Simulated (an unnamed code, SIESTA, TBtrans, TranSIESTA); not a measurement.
## Transport through 4 layers of Li in Nb(100), on the host's in-plane sites (relaxed at zero bias, lead layers held)

A study of how the conductance of 4 layers of Li in Nb(100), on the host's in-plane sites (relaxed at zero bias, lead layers held) changes with the level of theory. The current runs along the third cell vector; the first and last atoms are layers of the leads.

Program: SIESTA 5.4.2, the unnamed code, TranSIESTA 5.4.2 and TBtrans 5.4.2. Level of theory: PBE, numerical atomic orbitals (DZP), PseudoDojo norm-conserving files converted to PSML; other levels are named step by step, in the first sound run; inputs show where later runs differ. Results are calculated unless marked as measured.

### Step 1. Set-up

The cell holds 16 atoms: 12 Nb and 4 Li. Cell: a = 3.320 Å, b = 3.320 Å, c = 27.306 Å, α = 90.0°, β = 90.0°, γ = 90.0°. Regions: left electrode layer, 4 atoms (4 Nb); scattering region, 8 atoms (4 Nb and 4 Li); right electrode layer, 4 atoms (4 Nb). The structure's axis is c.

### Step 2. Relaxing the channel

The cell was put together by a script, and a conductance hangs on how the channel binds, so the channel relaxes first, in a cell of fixed length. The input lists the atoms that are held; the electrode layers are among them, since they must match the electrode run.

RELAX.fdf

```
SystemLabel RELAX
NumberOfAtoms 16
NumberOfSpecies 2
%block ChemicalSpeciesLabel
  1 41 Nb
  2 3 Li
%endblock ChemicalSpeciesLabel
LatticeConstant 1.0 Ang
%block LatticeVectors
  3.320000 0.000000 0.000000
  0.000000 3.320000 0.000000
  0.000000 0.000000 27.306338
%endblock LatticeVectors
AtomicCoordinatesFormat Ang
%block AtomicCoordinatesAndAtomicSpecies
  0.000000 0.000000 0.830000 1
  1.660000 1.660000 2.490000 1
  0.000000 0.000000 4.150000 1
  1.660000 1.660000 5.810000 1
  0.000000 0.000000 7.470000 1
  1.660000 1.660000 9.130000 1
  0.000000 0.000000 10.883292 2
  1.660000 1.660000 12.729877 2
  0.000000 0.000000 14.576461 2
  1.660000 1.660000 16.423045 2
  0.000000 0.000000 18.176338 1
  1.660000 1.660000 19.836338 1
  0.000000 0.000000 21.496338 1
  1.660000 1.660000 23.156338 1
  0.000000 0.000000 24.816338 1
  1.660000 1.660000 26.476338 1
%endblock AtomicCoordinatesAndAtomicSpecies
XC.Functional GGA
XC.Authors PBE
PAO.BasisSize DZP
PAO.EnergyShift 0.01 Ry
PAO.SplitNorm 0.15
Mesh.Cutoff 300 Ry
ElectronicTemperature 800 K
Spin non-polarized
MaxSCFIterations 100
SCF.MustConverge false
SCF.DM.Tolerance 0.0002
SCF.H.Tolerance 0.002 eV
SCF.Mixer.Method Pulay
SCF.Mixer.Weight 0.05
SCF.Mixer.History 10
WriteMullikenPop 1
PAO.Polarization.NonPerturbative true
%block kgrid.MonkhorstPack
  8 0 0 0.0
  0 8 0 0.0
  0 0 2 0.0
%endblock kgrid.MonkhorstPack
Diag.ParallelOverK true
MD.TypeOfRun Broyden
MD.Steps 40
MD.MaxForceTol 0.05 eV/Ang
MD.MaxDispl 0.15 Ang
Geometry.Must.Converge false
WriteForces true
WriteMDXmol true
%block Geometry.Constraints
  atom [1 -- 4]
  atom [13 -- 16]
%endblock Geometry.Constraints
```

Command:

```
OMP_NUM_THREADS=1 mpirun -n 4 siesta RELAX.fdf > relax.out
```

Numbers of over 12 decimals in the logs are rounded to 6 here.

What it wrote:

```text
[set-up: chosen lines alone; mixer, timer, moment and ruler lines and repeats of a warning are left out throughout]
                           *  WELCOME TO SIESTA  *
reinit: Reading from file RELAX.fdf
reinit: System Label: RELAX
Semicore shell(s) with  8 electrons included in the valence for Nb
Semicore shell(s) with  2 electrons included in the valence for Li
%block PAO.Basis                 # Define Basis set
# WARNING: This information might be incomplete!
Nb                    5                    # Species label, number of l-shells
 n=4   0   1                         # n, l, Nzeta
   3.051
   1.000
 n=5   0   2                         # n, l, Nzeta
   7.969      5.996
   1.000      1.000
 n=4   1   1                         # n, l, Nzeta
   3.497
   1.000
 n=5   1   1                         # n, l, Nzeta
   7.969
   1.000
 n=4   2   2                         # n, l, Nzeta
   6.142      4.248
   1.000      1.000
Li                    3                    # Species label, number of l-shells
 n=1   0   1                         # n, l, Nzeta
   2.447
   1.000
 n=2   0   2                         # n, l, Nzeta
   8.986      6.783
   1.000      1.000
 n=2   1   1                         # n, l, Nzeta
   8.986
   1.000
%endblock PAO.Basis
siesta: System type = bulk
initatomlists: Number of atoms, orbitals, and projectors:     16   252   248
redata: Spin configuration                          = none
redata: Mesh Cutoff                                 =   300.0000 Ry
redata: Max. number of SCF Iter                     =      100
Total number of electrons:   168.000000
siesta: k-grid: Number of k-points = 77
  [ 1 -- 4 ]
  [ 13 -- 16 ]
                        Begin Broyden opt. move =      0
Attempting to read DM from file... Failed...
InitMesh: MESH = 36 x 36 x 288 = 373248
InitMesh: Mesh cutoff (required, used) =   300.000   307.440 Ry
[...]
iscf     Eharris(eV)        E_KS(eV)     FreeEng(eV)     dDmax    Ef(eV) dHmax(eV)
   scf:    1   -20109.558393   -20794.517421   -20794.819153  0.637018 -3.331711126.563860
   scf:    2    -6071.358255   -16695.867789   -16696.065680  1.400815 -4.139619457.027405
   scf:    3   -20844.847620   -21064.145548   -21064.369470  1.514380 -3.896749 30.044159
   scf:    4   -21088.499491   -21099.544648   -21099.805472  0.243101 -3.916640 11.754144
   scf:    5   -21097.550417   -21101.371826   -21101.652835  0.083283 -4.002898 13.541877
   scf:    6   -21062.003099   -21094.162588   -21094.415061  0.121596 -4.187125 24.131462
   scf:    7   -20528.975042   -20945.548667   -20945.913384  0.237810 -4.385281 87.987944
   scf:    8   -20417.262152   -20709.448687   -20709.795592  0.101358 -4.482673133.933151
   scf:    9   -21221.285063   -21094.987043   -21095.332225  0.245232 -4.525022 26.253974
   scf:   10   -20918.155675   -21024.065312   -21024.435697  0.105025 -4.727793 63.658823
   scf:   11   -21138.321013   -21095.816345   -21096.177482  0.094071 -4.698813 27.015567
   scf:   12   -21109.420310   -21103.581259   -21103.932701  0.018661 -4.709641 18.167561
[... 299 or more further cycles, with the geometry moves between them ...]
   scf:    5   -21110.621394   -21111.116051   -21111.417823  0.007816 -4.672125  4.181777
   scf:    6   -21111.431354   -21111.475922   -21111.782601  0.008808 -4.669061  0.436210
   scf:    7   -21111.480948   -21111.479136   -21111.785621  0.001100 -4.669127  0.242768
   scf:    8   -21111.458613   -21111.475475   -21111.780963  0.002588 -4.669723  0.602086
   scf:    9   -21111.483715   -21111.480605   -21111.786509  0.000688 -4.669886  0.272735
   scf:   10   -21111.481113   -21111.481982   -21111.788365  0.002389 -4.671127  0.070600
   scf:   11   -21111.482159   -21111.482159   -21111.788578  0.002169 -4.671988  0.035725
   scf:   12   -21111.482228   -21111.482248   -21111.788572  0.000213 -4.672165  0.044840
   scf:   13   -21111.482237   -21111.482248   -21111.788608  0.000092 -4.672295  0.022172
   scf:   14   -21111.482181   -21111.482221   -21111.788623  0.000088 -4.672362  0.002477
   scf:   15   -21111.482204   -21111.482213   -21111.788624  0.000098 -4.672453  0.002058
   scf:   16   -21111.482211   -21111.482212   -21111.788625  0.000022 -4.672470  0.001477
SCF Convergence by DM+H criterion
max |DM_out - DM_in|         :     0.0000223630
max |H_out - H_in|      (eV) :     0.0014772105
SCF cycle converged after 16 iterations
[...]
siesta: E_KS(eV) =           -21111.4822
[...]
Max    0.021488    constrained
[...]
outcoor: Relaxed atomic coordinates (Ang):
[...]
siesta: Final energy (eV):
siesta:  Band Struct. =   -4772.045441
siesta:       Kinetic =    6472.579332
siesta:       Hartree =   24752.591647
siesta:         Edftu =       0.000000
siesta:       Eso     =       0.000000
siesta:    Ext. field =       0.000000
siesta:         Exch. =   -4130.229880
siesta:         Corr. =    -307.942326
siesta:     Bulk bias =       0.000000
siesta:   Exch.-corr. =   -4438.172206
siesta:  Ion-electron =  -57300.225232
siesta:       Ion-ion =    9401.744246
siesta:       Ekinion =       0.000000
siesta: D3 dispersion =       0.000000
siesta:         Total =  -21111.482212
siesta:         Fermi =      -4.672470
siesta: Atomic forces (eV/Ang):
siesta:      1   -0.000000   -0.000000    0.045505
siesta:      2    0.000000    0.000000    0.211437
siesta:      3    0.000000    0.000000   -0.432335
siesta:      4   -0.000004   -0.000001    0.107257
siesta:      5    0.000006    0.000003   -0.021488
siesta:      6   -0.000005   -0.000003    0.004659
siesta:      7    0.000001    0.000002    0.007992
siesta:      8    0.000002    0.000001   -0.000399
siesta:      9   -0.000004   -0.000001    0.000538
siesta:     10    0.000002   -0.000000   -0.008115
siesta:     11    0.000000   -0.000000   -0.003109
siesta:     12   -0.000000    0.000002    0.018504
siesta:     13   -0.000001   -0.000002   -0.106488
siesta:     14    0.000001    0.000000    0.432805
siesta:     15    0.000000    0.000000   -0.211228
siesta:     16   -0.000000   -0.000000   -0.045635
siesta: ----------------------------------------
siesta:    Tot   -0.000001   -0.000000   -0.000098
[...]
WARNING: BASIS_ENTHALPY and BASIS_HARRIS_ENTHALPY files are deprecated. They will be removed in future releases.
[...]
Mulliken Atomic Populations:
Atom #   charge [q] valence [e]  Species
     1     0.000755   12.999245  Nb
     2     0.003968   12.996032  Nb
     3     0.003468   12.996532  Nb
     4    -0.016529   13.016529  Nb
     5    -0.040794   13.040794  Nb
     6     0.167064   12.832936  Nb
     7    -0.134694    3.134694  Li
     8     0.016750    2.983250  Li
     9     0.016771    2.983229  Li
    10    -0.134690    3.134690  Li
    11     0.167046   12.832954  Nb
    12    -0.040784   13.040784  Nb
    13    -0.016521   13.016521  Nb
    14     0.003457   12.996543  Nb
    15     0.003975   12.996025  Nb
    16     0.000757   12.999243  Nb
--------------------
 Total    -0.000000
[...]
Job completed
Job completed
```

Step by step:

```csv
step,energy less that of the first step (eV)
1,0.0000
2,-0.0600
3,-0.2084
4,-0.1456
5,-0.2241
6,-0.0274
7,-0.1968
8,-0.2345
9,-0.2383
10,-0.2298
11,-0.2369
12,-0.2354
13,-0.2290
14,-0.2337
```

The atoms that moved most (Å):

```csv
atom,dx,dy,dz,length
Nb6,0.000,0.000,-0.188,0.188
Nb11,0.000,0.000,0.188,0.188
Li8,0.000,0.000,-0.101,0.101
Li9,0.000,0.000,0.101,0.101
Li7,0.000,0.000,-0.054,0.054
Li10,0.000,0.000,0.054,0.054
Nb12,0.000,0.000,0.007,0.007
Nb5,0.000,0.000,-0.007,0.007
```

This step gave:

```yaml
free_energy: -21111.7886 eV
fermi_energy: -4.672 eV
orbitals: 252
largest_force_component_on_a_free_atom: 0.02149 eV/Å
geometry_steps: 15
```

The path lists 14 of the run's 15 geometries; the energy of the last one is missing from the table. From the first geometry to the last the energy changes by -0.243 eV.

### Step 3. The same cell by plane waves

This step: PBE, plane waves with PAW; transmission by layers (unnamed code).

Plane waves have no basis tied to the atoms, so this run checks the orbital bases from outside. It uses PAW potentials and a periodic cell whose end atoms stand for the leads. Level: PBE, plane waves with PAW; transmission by layers.

input.yaml

```yaml
crystal:
  lattice:
    - [3.32, 0.0, 0.0]
    - [0.0, 3.32, 0.0]
    - [0.0, 0.0, 27.3063376397]
  atoms:
    - { symbol: Nb, position: [0.0, 0.0, 0.0303958741] }
    - { symbol: Nb, position: [0.5000000001, 0.5000000001, 0.0911876222] }
    - { symbol: Nb, position: [0.0, 0.0, 0.1519793703] }
    - { symbol: Nb, position: [0.5000000001, 0.5000000001, 0.2127711185] }
    - { symbol: Nb, position: [-1.905e-07, -5.1e-08, 0.273308034] }
    - { symbol: Nb, position: [0.5000000945, 0.500000109, 0.3274772539] }
    - { symbol: Li, position: [-3.046e-07, -1.873e-07, 0.3965694735] }
    - { symbol: Li, position: [0.4999996165, 0.4999999379, 0.4624986286] }
    - { symbol: Li, position: [8.692e-07, 5.049e-07, 0.537496343] }
    - { symbol: Li, position: [0.4999997448, 0.5000002221, 0.603430314] }
    - { symbol: Nb, position: [-3.191e-07, -3.63e-08, 0.672521159] }
    - { symbol: Nb, position: [0.499999831, 0.499999882, 0.7267018837] }
    - { symbol: Nb, position: [0.0, 0.0, 0.7872288949] }
    - { symbol: Nb, position: [0.5000000001, 0.5000000001, 0.848020643] }
    - { symbol: Nb, position: [0.0, 0.0, 0.9088123912] }
    - { symbol: Nb, position: [0.5000000001, 0.5000000001, 0.9696041393] }
kpoints:
  mp_grid: { grid: [8, 8, 1] }
hamiltonian:
  xc: pbe
scf:
  occupations: { method: fermi_dirac, width: 0.05 }
output:
  transmission: { leads: [[0, 2]], e_range: [-1.0, 1.0], de: 0.04, kmesh: [16, 16] }
  write_potential: true
  write_density: true
  volumetric_format: npy
```

Command:

```
dft run input.yaml --threads 4 --pin off --max-ram 16384MiB --backend cpu --events-out ev --progress --plain --runs-dir out
```

What it wrote:

```text
Warning: the atoms were moved onto the symmetric positions of the space group found under crystal.symmetry.tolerance 1.0e-5 (fractional; no operation is sought that the atoms, as they stand in a round, miss by more than twice it, and no atom is moved by as much as it), and the run uses the moved positions. Before a round's move an operation carried an atom to 2.60e-4 Å from where it should land, the largest such dist [...]
Engine: dft, x86_64-unknown-linux-gnu
Pseudopotentials: kind: paw
Pseudopotential: Nb, paw, valence charge 13, recommended cutoff 420 eV (normal), Nb.paw
Pseudopotential: Li, paw, valence charge 3, recommended cutoff 420 eV (normal), Li.paw
Functional definition: PBE
  parameter kappa = 0.804
  parameter beta = 0.066725
  exchange = pbe_x(kappa = kappa, mu = beta*pi^2/3)
  correlation = pbe_c(beta = beta)
Crystal: 16 atoms, lattice volume = 300.981 Å³
Basis set: ecut = 420 eV, 5915 PW (Γ)
Bands: 101, of which v1, the nominal top of the filled ones, is band 84 counted from 1 (83 counted from 0)
Symmetry: 16 space group operations
Space group: P4/nmm (ITA 129), of the structure as read, at distance tolerance 6.7e-5 Å
k-points: 15 of 64
Non-local potential: Nb, projectors of the file, l = 0: 3, l = 1: 2, l = 2: 2, l = 3: 1
Non-local potential: Li, projectors of the file, l = 0: 3, l = 1: 2, l = 2: 1
PAW form: soft (Blöchl's): semilocal exchange-correlation on the pseudo side does not see the compensation charge
PAW one-centre angular grid: Nb, 590 points (default); XC on 64 Gauss nodes
PAW one-centre angular grid: Li, 110 points (default); XC on 64 Gauss nodes
Initial density: superposition of atomic densities (neutral atoms: chi_scale 0, normalization atom), corrected by the library's trained network
Initial wavefunctions: pseudopotential atomic-orbital guess
Functional: x = pbe(κ = 0.804, μ = 0.219515), c = pbe(β = 0.066725)
SCF iter   1: F=—  HF=-55445.322279 eV  |F-HF|=—  |Δ(HF+E_count)|=         —  Δρ=1.71e-2  dr2=8.80e1  ethr=1.77e-3  ⟨swp⟩=8.7  Hψ=7152  notcnv=0  defer=3
preconditioner: auto → Kerker (q_TF=auto, 2.476 Å⁻¹)  [metal: Δε(μ)=0.014 eV  Ē_g=3.296 eV  σ=0.050 eV  W_gap=0.07  n_scr=72 (ndim 8)  ℏωp=17.1 eV  f_vac=0.000  D(μ)=14.90/eV (n_scr^D=154)]
SCF iter   2: F=—  HF=-55444.861857 eV  |F-HF|=—  |Δ(HF+E_count)|=   4.60e-1  Δρ=8.02e-3  dr2=2.35e1  ethr=1.77e-3  ⟨swp⟩=1.0  Hψ=1755  notcnv=0  defer=6
SCF iter   3: F=—  HF=-55444.708435 eV  |F-HF|=—  |Δ(HF+E_count)|=   1.53e-1  Δρ=3.37e-3  dr2=4.87e-1  ethr=1.77e-3  ⟨swp⟩=1.0  Hψ=1461  notcnv=0  defer=6
SCF iter   4: F=—  HF=-55444.702423 eV  |F-HF|=—  |Δ(HF+E_count)|=   6.01e-3  Δρ=2.37e-3  dr2=1.10e0  ethr=2.90e-4  ⟨swp⟩=2.0  Hψ=1723  notcnv=0  defer=37
SCF iter   5: F=—  HF=-55444.696027 eV  |F-HF|=—  |Δ(HF+E_count)|=   6.40e-3  Δρ=2.42e-4  dr2=2.86e-3  ethr=2.90e-4  ⟨swp⟩=1.0  Hψ=1536  notcnv=0  defer=44
SCF iter   6: F=—  HF=-55444.695971 eV  |F-HF|=—  |Δ(HF+E_count)|=   5.59e-5  Δρ=9.49e-5  dr2=5.29e-4  ethr=1.70e-6  ⟨swp⟩=1.3  Hψ=1463  notcnv=0  defer=45
SCF iter   7: F=—  HF=-55444.695979 eV  |F-HF|=—  |Δ(HF+E_count)|=   8.15e-6  Δρ=3.65e-5  dr2=3.12e-5  ethr=3.15e-7  ⟨swp⟩=1.0  Hψ=1457  notcnv=0  defer=45
SCF iter   8: F=—  HF=-55444.696480 eV  |F-HF|=—  |Δ(HF+E_count)|=   5.01e-4  Δρ=2.03e-5  dr2=2.50e-5  ethr=1.86e-8  ⟨swp⟩=1.7  Hψ=1572  notcnv=0  defer=51
SCF iter   9: F=—  HF=-55444.696480 eV  |F-HF|=—  |Δ(HF+E_count)|=   1.91e-7  Δρ=8.82e-6  dr2=8.72e-6  ethr=1.49e-8  ⟨swp⟩=1.0  Hψ=1457  notcnv=0  defer=51
SCF iter  10: F=-55444.696479 eV  HF=-55444.696480 eV  |F-HF|=2.59e-8  |Δ(HF+E_count)|=   6.62e-8  Δρ=7.48e-7  dr2=2.72e-8  ethr=5.95e-11  ⟨swp⟩=11.7  Hψ=4353  notcnv=0
SCF 1 converged in 10 iterations: F = -55444.696479 eV  dr2 = 2.72e-8
  greatest PAW one-centre occupation: 1.000 electrons in one spin orbital (limit 2), on the Li atom at site 9 (counted from 0), in its partial waves of l = 0
transmission: 225 of 2205 steps passed
transmission: 441 of 2205 steps passed
[...]
transmission: 2205 of 2205 steps passed
SCF converged after 10 iterations
Free energy (F): -55444.696479 eV
Harris-Foulkes:  -55444.696480 eV  (|F-HF|=2.59e-8)
Internal energy: -55444.534047 eV  (E = F + TS)
E sigma→0 (E₀):  -55444.615263 eV
Entropy (-TS):   -0.162433 eV (-10.152 meV/atom)
Fermi energy:    13.033898 eV
--- Per-component energies (eV) ---
  E_band       = -1781.558036
  E_kinetic    = 4820.450108
  E_local      = -53764.804327  (includes V_loc(G=0)·N_el)
  E_nonlocal   = 1307.589507
  E_hartree    = 24902.106110
  E_xc         = -2145.937115
  E_vxc        = -2606.118310  (∫ρ·V_xc dr)
  E_paw        = -36965.318823  (= ΣΔE_a)
  E_vpaw       = -1342.930866  (= ΣTr[D̂ρ^β])
  E_aug_tail   = 0.000129  (compensation charges beyond the density's cutoff)
  E_ewald      = 6401.380364
  E_smearing   = -0.162433  (= −TS)
  E_closure    = 0.000000  (closes the sum)
  Σ components = -55444.696479   (vs F -55444.696479, Δ=0.00e0)
--- Band table (eV; the first three rows and the last of 15) ---
  k-point 0: bands = [... 80 lower, 13.3324, 13.3752, 13.3752, 13.4038, 13.4038, 13.5115, 13.5115, 13.6141, ... 13 higher]
  k-point 1: bands = [... 80 lower, 13.0662, 13.1346, 13.1956, 13.2914, 13.4107, 13.5532, 13.5609, 13.6346, ... 13 higher]
  k-point 2: bands = [... 80 lower, 12.9532, 12.9688, 12.9921, 13.0020, 13.0911, 13.2793, 13.5039, 13.5051, ... 13 higher]
  k-point 14: bands = [... 80 lower, 13.0317, 13.0317, 13.6870, 13.6870, 14.0153, 14.0153, 14.6916, 14.6916, ... 13 higher]
--- Transmission ---
  basis      : 97 plane waves across, 49 finite elements along
  points     : 45, standing for a mesh of 16 x 16
  energies   : 51 from -1.000000 to 1.000000 eV about the Fermi level, 0.040000 eV apart; the leads are filled to 0.000000 eV, and channels, transmission and decay are at 0.000000 eV
  crystal 0  : Nb2, at the sites [0, 2], period 3.3200 Å, over 16.60 Å; its Hamiltonian steps by up to 153.1 meV: too much for a lead, lay more layers or, if its atoms are ordered, name the step of that order
    offset         : up to 0.0000 Å between an atom of the period and one for which it stands
    channels       : 2.667969e0 a spin
    conductance    : none, the energies end too early or step too widely for 300 K: set another output.transmission.e_range or a lower de, or, where they end at an eighth of basis.ecutwfc, a higher one
  junction   : crystal 0 to crystal 0, 0.70 to 24.69 Å
    transmission   : 5.844551e-1 a spin
    conductance    : none, the energies end too early or step too widely for 300 K: set another output.transmission.e_range or a lower de, or, where they end at an eighth of basis.ecutwfc, a higher one
```

Elapsed: 57 s, on 4 threads; peak memory 1.1 GiB; 3.6 min of CPU time.

Reading the cycles: dr2 is the Hartree energy of the density residual (eV), the measure of convergence; HF is the Harris–Foulkes estimate of the energy, which meets the free energy F at convergence.

Numbers from this step:

| Item | Value |
| --- | --- |
| free energy | -55444.6965 eV |
| transmission at the Fermi level | 0.5845 |

One spin. Table of transmission by energy, zero at the Fermi level:

```csv
energy (eV),transmission
-1.000,0.227
-0.920,0.277
-0.800,0.389
-0.720,0.416
-0.640,0.458
-0.600,0.451
-0.520,0.437
-0.440,0.437
-0.320,0.494
-0.240,0.559
-0.160,0.627
-0.120,0.640
-0.040,0.607
0.000,0.584
0.040,0.593
0.160,0.492
0.240,0.451
0.320,0.485
0.440,0.473
0.520,0.391
0.600,0.387
0.720,0.322
0.800,0.266
0.920,0.165
1.000,0.114
```

One spin. Open channels of the lead against energy, zero at the Fermi level:

```csv
energy (eV),open channels of the lead
-1.000,1.93
-0.920,1.95
-0.880,1.89
-0.800,1.86
-0.720,1.89
-0.640,1.95
-0.600,1.92
-0.520,2.20
-0.440,2.54
-0.360,2.75
-0.320,2.82
-0.240,3.28
-0.160,3.28
-0.120,3.00
-0.040,2.86
0.000,2.67
0.040,2.54
0.120,2.48
0.160,2.29
0.240,2.15
0.320,1.90
0.360,1.79
0.440,1.70
0.520,1.48
0.600,1.37
0.640,1.35
0.720,1.37
0.800,1.37
0.880,1.32
0.920,1.35
1.000,1.32
```

The transmission at the Fermi level is 0.584.

At the Fermi level the transmission is 0.584.

[end of part 1 of 5]

[Logs are printed without paths, hosts, clocks, repeated set-up lines and the standing remarks that a program may print on its own settings, such as how far it seeks lower states.]

[Hosts, paths, dates, database ids (printed as entryN), source tags and the programs' standing remarks are cut or masked in the printed files.]

[The hand estimate by Mott's formula is printed only where it lies within 25 % of the full integral.]
